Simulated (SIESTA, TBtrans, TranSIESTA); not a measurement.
# Transport through CO in line between two Os chains (relaxed at zero bias, lead layers held), part 3 of 5

Aim: the current through CO in line between two Os chains (relaxed at zero bias, lead layers held) as the bias grows, with the potential solved under bias. The current runs along the third cell vector; the first and last atoms are layers of the leads.

SIESTA 5.4.2, TranSIESTA 5.4.2 and TBtrans 5.4.2; PBE, numerical atomic orbitals (DZP), PseudoDojo norm-conserving files converted to PSML; Green functions with half-infinite leads (the session's first sound run).

So far, transmission at the Fermi level: step 5 (transmission at zero bias) 0.973. Also open channels of the lead: step 5 6.00.

## 6. The open system under bias, case first run, bias 0.3 V

This step: PBE, numerical atomic orbitals (DZP), PseudoDojo norm-conserving files converted to PSML; open system by non-equilibrium Green functions (TranSIESTA 5.4.2).

The lower lead's level is set to +0.15 eV and the upper one's to -0.15 eV. The run starts from the density of the voltage before, since a large jump in bias often fails to converge.

Contents of DEV.fdf:

```
SystemLabel DEV
NumberOfAtoms 14
NumberOfSpecies 3
%block ChemicalSpeciesLabel
  1 76 Os
  2 6 C
  3 8 O
%endblock ChemicalSpeciesLabel
LatticeConstant 1.0 Ang
%block LatticeVectors
  9.000000 0.000000 0.000000
  0.000000 9.000000 0.000000
  0.000000 0.000000 29.626900
%endblock LatticeVectors
AtomicCoordinatesFormat Ang
%block AtomicCoordinatesAndAtomicSpecies
  4.500000 4.500000 1.140000 1
  4.500000 4.500000 3.420000 1
  4.500000 4.500000 5.700000 1
  4.500000 4.500000 7.980000 1
  4.500000 4.500000 10.142804 1
  4.500000 4.500000 12.379856 1
  4.500000 4.500000 14.177936 2
  4.500000 4.500000 15.393354 3
  4.500000 4.500000 17.323839 1
  4.500000 4.500000 19.470920 1
  4.500000 4.500000 21.646900 1
  4.500000 4.500000 23.926900 1
  4.500000 4.500000 26.206900 1
  4.500000 4.500000 28.486900 1
%endblock AtomicCoordinatesAndAtomicSpecies
XC.Functional GGA
XC.Authors PBE
PAO.BasisSize DZP
PAO.EnergyShift 0.01 Ry
PAO.SplitNorm 0.15
Mesh.Cutoff 300 Ry
ElectronicTemperature 300 K
Spin non-polarized
MaxSCFIterations 120
SCF.MustConverge true
SCF.DM.Tolerance 0.002
SCF.H.Tolerance 0.03 eV
TS.SCF.DM.Tolerance 0.0001
TS.SCF.H.Tolerance 3.675e-04 Ry
SCF.Mixer.Method Pulay
SCF.Mixer.Weight 0.1
SCF.Mixer.History 4
WriteMullikenPop 1
%block kgrid.MonkhorstPack
  1 0 0 0.0
  0 1 0 0.0
  0 0 6 0.0
%endblock kgrid.MonkhorstPack
%block TS.Elecs
  Left
  Right
%endblock TS.Elecs
%block TS.Elec.Left
  HS ELEC.TSHS
  DM-init bulk
  chemical-potential Left
  semi-inf-direction -A3
  electrode-position 1
  bulk true
  Eta 0.0001 eV
  Out-of-core true
  tbt.Out-of-core false
%endblock TS.Elec.Left
%block TS.Elec.Right
  HS ELEC.TSHS
  DM-init bulk
  chemical-potential Right
  semi-inf-direction +A3
  electrode-position end -1
  bulk true
  Eta 0.0001 eV
  Out-of-core true
  tbt.Out-of-core false
%endblock TS.Elec.Right
%block TS.ChemPots
  Left
  Right
%endblock TS.ChemPots
%block TS.ChemPot.Left
  mu V/2
  contour.eq
    begin
      C-Left
      T-Left
    end
%endblock TS.ChemPot.Left
%block TS.Contour.C-Left
  part circle
  from -110.0 eV + V/2 to -10 kT + V/2
  points 40
  method g-legendre
%endblock TS.Contour.C-Left
%block TS.Contour.T-Left
  part tail
  from prev to inf
  points 10
  method g-fermi
%endblock TS.Contour.T-Left
%block TS.ChemPot.Right
  mu -V/2
  contour.eq
    begin
      C-Right
      T-Right
    end
%endblock TS.ChemPot.Right
%block TS.Contour.C-Right
  part circle
  from -110.0 eV - V/2 to -10 kT - V/2
  points 40
  method g-legendre
%endblock TS.Contour.C-Right
%block TS.Contour.T-Right
  part tail
  from prev to inf
  points 10
  method g-fermi
%endblock TS.Contour.T-Right
TS.Elecs.Neglect.Principal true
TS.Contours.Eq.Pole 2.5 eV
%block TS.Contours.nEq
  neq
%endblock TS.Contours.nEq
%block TS.Contour.nEq.neq
  part line
  from -|V|/2 - 5 kT to |V|/2 + 5 kT
  delta 0.02 eV
  method mid-rule
%endblock TS.Contour.nEq.neq
SaveElectrostaticPotential true
DM.UseSaveDM true
SolutionMethod transiesta
TS.Voltage 0.3 eV
TS.SCF.dQ.Converge false
TS.Contours.nEq.Eta 0.005 eV
```

Launch:

```bash
$ OMP_NUM_THREADS=1 mpirun -n 4 siesta DEV.fdf > main.scf0.3.out
```

Output:

```text
[set-up: chosen lines alone; mixer, timer, moment and ruler lines and repeats of a warning are left out throughout]
                           *  WELCOME TO SIESTA  *
reinit: Reading from file DEV.fdf
reinit: System Label: DEV
Semicore shell(s) with  8 electrons included in the valence for Os
# WARNING: This information might be incomplete!
siesta: System type = chain
initatomlists: Number of atoms, orbitals, and projectors:     14   254   405
redata: Spin configuration                          = none
redata: Mesh Cutoff                                 =   300.0000 Ry
redata: Max. number of SCF Iter                     =      120
Total number of electrons:   202.000000
siesta: k-grid: Number of k-points = 4
ts: Voltage                                         =    0.3000 Volts
ts: Electronic temperature                          =  300.000000 K
ts: Solution method                                 =    BTD
ts:           >> Electrodes <<
ts: >> Left
ts:   Semi-infinite direction for electrode         = negative wrt. E3
ts:   Chemical shift                                =    0.150000 eV
ts:   Electronic temperature                        =  300.000000 K
ts:   Bulk H, S in electrode region                 =    T
ts: >> Right
ts:   Semi-infinite direction for electrode         = positive wrt. E3
ts:   Chemical shift                                =   -0.150000 eV
ts:   Electronic temperature                        =  300.000000 K
ts:   Bulk H, S in electrode region                 =    T
ts:            >> Residual contour <<
ts:    Number of poles                              =   16
ts:    Number of poles                              =   16
ts:          >> Equilibrium contour <<
ts:         >> non-Equilibrium contour <<
 Left principal cell is perfect!
 Right principal cell is perfect!
Attempting to read DM, EDM from TSDE file... Succeeded...
                     *  WELCOME TO TRANSIESTA  *
InitMesh: MESH = 96 x 96 x 320 = 2949120
InitMesh: Mesh cutoff (required, used) =   300.000   314.456 Ry
[...]
transiesta: Charge distribution, target =    202.00000
Total charge                  [Q]  :    202.06304
Device                        [D]  :     73.21438
Left                          [E1] :    62.86911
Left                 / device [C1] :     0.98593
Right                         [E2] :    62.86911
Right                / device [C2] :     0.99362
Other                         [O]  :      1.13089
Excess charge                [dQ]  :  6.30438E-02
ts-q:         D        E1        C1        E2        C2         dQ
ts-q:    73.366    62.869     1.008    62.869     0.941  0.184E+00
[...]
iscf     Eharris(eV)        E_KS(eV)     FreeEng(eV)     dDmax    Ef(eV) dHmax(eV)
ts-scf:    1   -40896.097265   -40908.544075   -40908.544075  0.271921 -4.233181 10.555009
ts-q:    72.424    62.869     0.799    62.869     1.050 -0.858E+00
ts-scf:    2   -40482.664274   -40786.625830   -40786.625830  1.467477 -4.233181 52.365655
ts-q:    73.897    62.869     0.993    62.869     1.019  0.778E+00
ts-scf:    3   -40935.397906   -40914.940571   -40914.940571  1.251878 -4.233181 12.616133
ts-q:    73.083    62.869     0.984    62.869     0.999 -0.650E-01
ts-scf:    4   -40909.130032   -40913.047405   -40913.047405  0.134901 -4.233181  3.685585
ts-q:    73.185    62.869     0.988    62.869     0.997  0.386E-01
ts-scf:    5   -40915.425443   -40914.306771   -40914.306771  0.040218 -4.233181  2.470016
ts-q:    73.249    62.869     0.990    62.869     0.989  0.972E-01
ts-scf:    6   -40915.092600   -40914.901155   -40914.901155  0.074701 -4.233181  0.648622
ts-q:    73.236    62.869     0.988    62.869     0.990  0.837E-01
ts-scf:    7   -40914.682844   -40914.797777   -40914.797777  0.013923 -4.233181  0.172027
ts-q:    73.208    62.869     0.987    62.869     0.989  0.527E-01
ts-scf:    8   -40914.270692   -40914.536620   -40914.536620  0.006811 -4.233181  0.191400
ts-q:    73.211    62.869     0.986    62.869     0.990  0.563E-01
ts-scf:    9   -40914.609864   -40914.574776   -40914.574776  0.008947 -4.233181  0.181835
ts-q:    73.221    62.869     0.987    62.869     0.990  0.669E-01
ts-scf:   10   -40914.687529   -40914.631337   -40914.631337  0.004628 -4.233181  0.055182
ts-q:    73.219    62.869     0.987    62.869     0.990  0.649E-01
ts-scf:   11   -40914.599380   -40914.615449   -40914.615449  0.000491 -4.233181  0.022580
ts-q:    73.218    62.869     0.986    62.869     0.990  0.635E-01
ts-scf:   12   -40914.587341   -40914.601369   -40914.601369  0.000478 -4.233181  0.031452
ts-q:    73.218    62.869     0.986    62.869     0.990  0.631E-01
ts-scf:   13   -40914.580599   -40914.590996   -40914.590996  0.000340 -4.233181  0.022882
ts-q:    73.218    62.869     0.986    62.869     0.990  0.626E-01
ts-scf:   14   -40914.583682   -40914.587414   -40914.587414  0.000908 -4.233181  0.024031
ts-q:    73.219    62.869     0.986    62.869     0.990  0.641E-01
ts-scf:   15   -40914.601025   -40914.594175   -40914.594175  0.000915 -4.233181  0.017371
ts-q:    73.218    62.869     0.986    62.869     0.990  0.627E-01
ts-scf:   16   -40914.572568   -40914.583421   -40914.583421  0.000675 -4.233181  0.017565
ts-q:    73.219    62.869     0.986    62.869     0.990  0.643E-01
ts-scf:   17   -40914.594507   -40914.588979   -40914.588979  0.000969 -4.233181  0.025488
ts-q:    73.218    62.869     0.986    62.869     0.990  0.627E-01
ts-scf:   18   -40914.581895   -40914.585446   -40914.585446  0.000670 -4.233181  0.010096
ts-q:    73.218    62.869     0.986    62.869     0.990  0.628E-01
ts-scf:   19   -40914.588039   -40914.586757   -40914.586757  0.000111 -4.233181  0.007082
ts-q:    73.218    62.869     0.986    62.869     0.990  0.633E-01
ts-scf:   20   -40914.590903   -40914.588810   -40914.588810  0.000237 -4.233181  0.007016
ts-q:    73.218    62.869     0.986    62.869     0.990  0.630E-01
ts-scf:   21   -40914.585508   -40914.587169   -40914.587169  0.000054 -4.233181  0.006537
ts-q:    73.219    62.869     0.986    62.869     0.990  0.638E-01
ts-scf:   22   -40914.595100   -40914.591140   -40914.591140  0.000392 -4.233181  0.014307
ts-q:    73.218    62.869     0.986    62.869     0.990  0.632E-01
ts-scf:   23   -40914.586597   -40914.588871   -40914.588871  0.000428 -4.233181  0.004282
ts-q:    73.218    62.869     0.986    62.869     0.990  0.632E-01
ts-scf:   24   -40914.588457   -40914.588666   -40914.588666  0.000068 -4.233181  0.001701
SCF Convergence by DM+H criterion
max |DM_out - DM_in|         :     0.0000678529
max |H_out - H_in|      (eV) :     0.0017008721
     Q(TS) - Q(dev)          :     0.0632030051
SCF cycle converged after 24 iterations
[...]
siesta: E_KS(eV) =           -33569.6238
[...]
Max   10.250958    constrained
[...]
Max   10.250958    constrained
[...]
transiesta: Charge distribution, target =    202.00000
Total charge                  [Q]  :    202.06320
Device                        [D]  :     73.21815
Left                          [E1] :    62.86911
Left                 / device [C1] :     0.98608
Right                         [E2] :    62.86911
Right                / device [C2] :     0.98987
Other                         [O]  :      1.13089
Excess charge                [dQ]  :  6.32030E-02
[...]
siesta: Final energy (eV):
siesta:  Band Struct. =   -6478.535470
siesta:       Kinetic =    9617.369655
siesta:       Hartree =   24961.546209
siesta:         Edftu =       0.000000
siesta:       Eso     =       0.000000
siesta:    Ext. field =       0.000000
siesta:         Exch. =   -6454.665585
siesta:         Corr. =    -423.975146
siesta:     Bulk bias =       0.000000
siesta:   Exch.-corr. =   -6878.640731
siesta:  Ion-electron =  -61240.155885
siesta:       Ion-ion =     -29.743050
siesta:       Ekinion =       0.000000
siesta: D3 dispersion =       0.000000
siesta:         Total =  -33569.623802
ts:         E-dN  =       0.314059
ts:     Band Stru =   -2279.646535
ts:       Kinetic =    3492.118813
ts:      Ion-elec =  -62459.869907
ts:         Total =  -40914.588666
siesta:         Fermi =      -4.233181
siesta: Atomic forces (eV/Ang):
siesta:      1    0.000000    0.000000   -0.168574
siesta:      2    0.000000    0.000000   -0.034741
siesta:      3    0.000000    0.000000    0.735031
siesta:      4   -0.000000   -0.000000    7.060742
siesta:      5   -0.000000    0.000000  -10.250958
siesta:      6    0.000000    0.000000    0.173045
siesta:      7    0.000000    0.000000    0.061313
siesta:      8    0.000000   -0.000000   -0.103874
siesta:      9   -0.000000    0.000000    0.328244
siesta:     10    0.000000   -0.000000    8.236732
siesta:     11    0.000000    0.000000   -4.859274
siesta:     12    0.000000    0.000000   -1.177836
siesta:     13    0.000000    0.000000    0.043804
siesta:     14   -0.000000    0.000000   -0.166322
siesta: ----------------------------------------
siesta:    Tot    0.000000    0.000000   -0.122668
[...]
WARNING: BASIS_ENTHALPY and BASIS_HARRIS_ENTHALPY files are deprecated. They will be removed in future releases.
[...]
Mulliken Atomic Populations:
Atom #   charge [q] valence [e]  Species
     1    -0.000000   16.000000  Os
     2     0.000000   16.000000  Os
     3    -0.004986   16.004986  Os
     4     0.077394   15.922606  Os
     5    -0.098030   16.098030  Os
     6     0.021771   15.978229  Os
     7    -0.307504    4.307504  C
     8     0.083516    5.916484  O
     9     0.186688   15.813312  Os
    10    -0.092565   16.092565  Os
    11     0.077141   15.922859  Os
    12    -0.006629   16.006629  Os
    13    -0.000000   16.000000  Os
    14     0.000000   16.000000  Os
--------------------
 Total    -0.063203
[...]
dhscf: Vacuum level (max, mean) =    0.280048    0.057798 eV
[...]
Job completed
Job completed
```

Run time: 20 s. Hardware: 4 MPI ranks of Arm Neoverse V2, shared host; peak memory 1.1 GiB.

Numbers from this step:

* excess charge of the open region: 0.0632 e

Electrostatic, mean over the points within 1.5 Å of the atoms' projections. Table of potential energy less that at 0 V, bias 0.3 V by z:

| z (Å) | potential energy less that at 0 V, bias 0.3 V (eV) |
| --- | --- |
| 0 | 0.150 |
| 1 | 0.147 |
| 2 | 0.144 |
| 3 | 0.142 |
| 4 | 0.139 |
| 5 | 0.137 |
| 6 | 0.136 |
| 7 | 0.137 |
| 8 | 0.142 |
| 9 | 0.130 |
| 10 | 0.151 |
| 11 | 0.121 |
| 12 | 0.138 |
| 13 | 0.131 |
| 14 | 0.102 |
| 15 | 0.0336 |
| 16 | -0.0271 |
| 17 | -0.147 |
| 18 | -0.134 |
| 19 | -0.128 |
| 20 | -0.143 |
| 21 | -0.146 |
| 22 | -0.145 |
| 23 | -0.139 |
| 24 | -0.137 |
| 25 | -0.139 |
| 26 | -0.141 |
| 27 | -0.143 |
| 28 | -0.146 |
| 29 | -0.149 |

The open region is not held to a fixed charge; it ends 0.063 electron over neutrality, which can shift levels.

## 7. Transmission and current under bias, case first run, bias 0.3 V

This step: PBE, numerical atomic orbitals (DZP), PseudoDojo norm-conserving files converted to PSML; open system by non-equilibrium Green functions (TBtrans 5.4.2).

The transmission is formed anew from the Hamiltonian under bias, and the current is its integral weighted by the difference of the leads' Fermi functions.

Contents of TBT.fdf:

```
TS.Voltage 0.3 eV
%block TBT.k
  1 0 0 0.0
  0 1 0 0.0
  0 0 1 0.0
%endblock TBT.k
%block TBT.Contour.line
  from -2.0125 eV to 2.0125 eV
  delta 0.025 eV
  method mid-rule
%endblock TBT.Contour.line
TBT.T.Bulk true
TBT.DOS.Gf true
TBT.T.Eig 3
TBT.Elecs.Eta 0.0001 eV
TBT.DOS.A true
TBT.Current.Orb true
%include DEV.fdf
```

Launch:

```bash
$ OMP_NUM_THREADS=1 mpirun -n 4 tbtrans TBT.fdf > main.tbt0.3.out
```

Output:

```text
[set-up: chosen lines alone; mixer, timer, moment and ruler lines and repeats of a warning are left out throughout]
                           *  WELCOME TO TBtrans  *
reinit: Reading from file TBT.fdf
reinit: System Label: DEV
tbt: Number of transport k-points = 1
tbt: Electronic temperature (reference)             =  300.0000 K
tbt: Voltage                                        =    0.3000 Volts
tbt:           >> Electrodes <<
tbt: >> Left
tbt:   Chemical shift                               =    0.150000 eV
tbt:   Electronic temperature                       =  300.000000 K
tbt:   Electrode self-energy imaginary Eta          =  0.1000E-03 eV
tbt: >> Right
tbt:   Chemical shift                               =   -0.150000 eV
tbt:   Electronic temperature                       =  300.000000 K
tbt:   Electrode self-energy imaginary Eta          =  0.1000E-03 eV
ts:              >> TBtrans contour <<
 Left principal cell is perfect!
 Right principal cell is perfect!
Region (6): [A]-device
  [ 5 -- 10 ]
  [ 1 -- 4 ]
  [ 5 -- 8 ]
  [ 11 -- 14 ]
  [ 7 -- 10 ]
Region (2): [TRI] device region
tbt: [memory] sum of electrode and sparse: 1.281 MB
tbt: Estimated file size of DEV.TBT.nc: 5.225 MB
[...]
Currents (ensure entire Fermi function window):
Left -> Right, V [V] / I [A]: 0.300000     V / 0.111051E-04 A
Left -> Right, V [V] / P [W]: 0.300000     V / -.166636E-05 W
```

Wall time 2.7 s (4 MPI ranks); peak memory 0.18 GiB.

Numbers from this step:

```yaml
transmission_at_the_fermi_level: 0.9539
current: 2.22e-5 A, both spins
```

One spin; bias 0.3 V. Table of transmission by energy, zero at the mean Fermi level:

| energy (eV) | transmission |
| --- | --- |
| -2.000 | 0.970 |
| -1.800 | 1.05 |
| -1.600 | 1.09 |
| -1.475 | 1.09 |
| -1.400 | 1.09 |
| -1.200 | 1.08 |
| -1.000 | 1.05 |
| -0.800 | 1.03 |
| -0.600 | 1.00 |
| -0.400 | 0.979 |
| -0.200 | 0.961 |
| 0.000 | 0.954 |
| 0.200 | 0.960 |
| 0.400 | 0.980 |
| 0.600 | 1.02 |
| 0.800 | 1.06 |
| 1.000 | 1.12 |
| 1.200 | 1.17 |
| 1.375 | 1.20 |
| 1.400 | 1.19 |
| 1.600 | 1.19 |
| 1.625 | 1.19 |
| 1.800 | 1.18 |
| 2.000 | 1.15 |

The current is 22.2 μA for both spins, so I/V is 0.956 G0. TBtrans prints one spin, half of that. By hand: Landauer's sum over the window from -0.15 to 0.15 eV: T at five even points is 0.958, 0.955, 0.954, 0.954, 0.957, Simpson's rule gives a mean of 0.955, and I ≈ 77.48 µS × 0.955 × 0.3 V = 22.2 μA, with sharp Fermi edges.

## 8. Self-consistent junction under bias, case first run, bias 0.6 V

This step: PBE, numerical atomic orbitals (DZP), PseudoDojo norm-conserving files converted to PSML; open system by non-equilibrium Green functions (TranSIESTA 5.4.2).

The bias moves on to 0.6 V from the last converged density.

Edit DEV.fdf of step 6 so:

```diff
@@ -138,3 +138,3 @@
 SolutionMethod transiesta
-TS.Voltage 0.3 eV
+TS.Voltage 0.6 eV
 TS.SCF.dQ.Converge false
```

Launch:

```bash
$ OMP_NUM_THREADS=1 mpirun -n 4 siesta DEV.fdf > main.scf0.6.out
```

Output:

```text
[...]
initatomlists: Number of atoms, orbitals, and projectors:     14   254   405
siesta: k-grid: Number of k-points = 4
ts: Voltage                                         =    0.6000 Volts
Attempting to read DM, EDM from TSDE file... Succeeded...
InitMesh: MESH = 96 x 96 x 320 = 2949120
[...]
iscf     Eharris(eV)        E_KS(eV)     FreeEng(eV)     dDmax    Ef(eV) dHmax(eV)
[...]
ts-scf:   18   -40914.583326   -40914.586918   -40914.586918  0.000346 -4.233181  0.002955
ts-q:    73.223    62.869     0.986    62.869     0.986  0.637E-01
[...]
ts-q:    73.223    62.869     0.986    62.869     0.986  0.637E-01
ts-scf:   21   -40914.588497   -40914.588438   -40914.588438  0.000019 -4.233181  0.000694
[...]
SCF Convergence by DM+H criterion
max |DM_out - DM_in|         :     0.0000193194
max |H_out - H_in|      (eV) :     0.0006937779
     Q(TS) - Q(dev)          :     0.0637419413
SCF cycle converged after 21 iterations
Total charge                  [Q]  :    202.06374
Excess charge                [dQ]  :  6.37419E-02
siesta:         Total =  -33569.623575
siesta:         Fermi =      -4.233181
dhscf: Vacuum level (max, mean) =    0.410529    0.063156 eV
Job completed
```

It took 19 s on 4 MPI ranks; peak memory 1.1 GiB.

Electrostatic, mean over the points within 1.5 Å of the atoms' projections. Table of potential energy less that at 0 V, bias 0.6 V by z:

| z (Å) | potential energy less that at 0 V, bias 0.6 V (eV) |
| --- | --- |
| 0 | 0.300 |
| 1 | 0.294 |
| 2 | 0.289 |
| 3 | 0.283 |
| 4 | 0.279 |
| 5 | 0.275 |
| 6 | 0.273 |
| 7 | 0.276 |
| 8 | 0.285 |
| 9 | 0.260 |
| 10 | 0.304 |
| 11 | 0.245 |
| 12 | 0.278 |
| 13 | 0.263 |
| 14 | 0.208 |
| 15 | 0.0695 |
| 16 | -0.0517 |
| 17 | -0.293 |
| 18 | -0.269 |
| 19 | -0.256 |
| 20 | -0.287 |
| 21 | -0.294 |
| 22 | -0.290 |
| 23 | -0.277 |
| 24 | -0.275 |
| 25 | -0.278 |
| 26 | -0.282 |
| 27 | -0.287 |
| 28 | -0.293 |
| 29 | -0.298 |

The open region is not held to a fixed charge; it ends 0.064 electron over neutrality, which can shift levels.

(Part 3 of 5 ends here.)

[Logs are printed without paths, hosts, clocks, repeated set-up lines and the standing remarks that a program may print on its own settings, such as how far it seeks lower states.]

[Hosts, paths, dates, database ids (printed as entryN), source tags and the programs' standing remarks are cut or masked in the printed files.]

[The hand estimate by Mott's formula is printed only where it lies within 25 % of the full integral.]
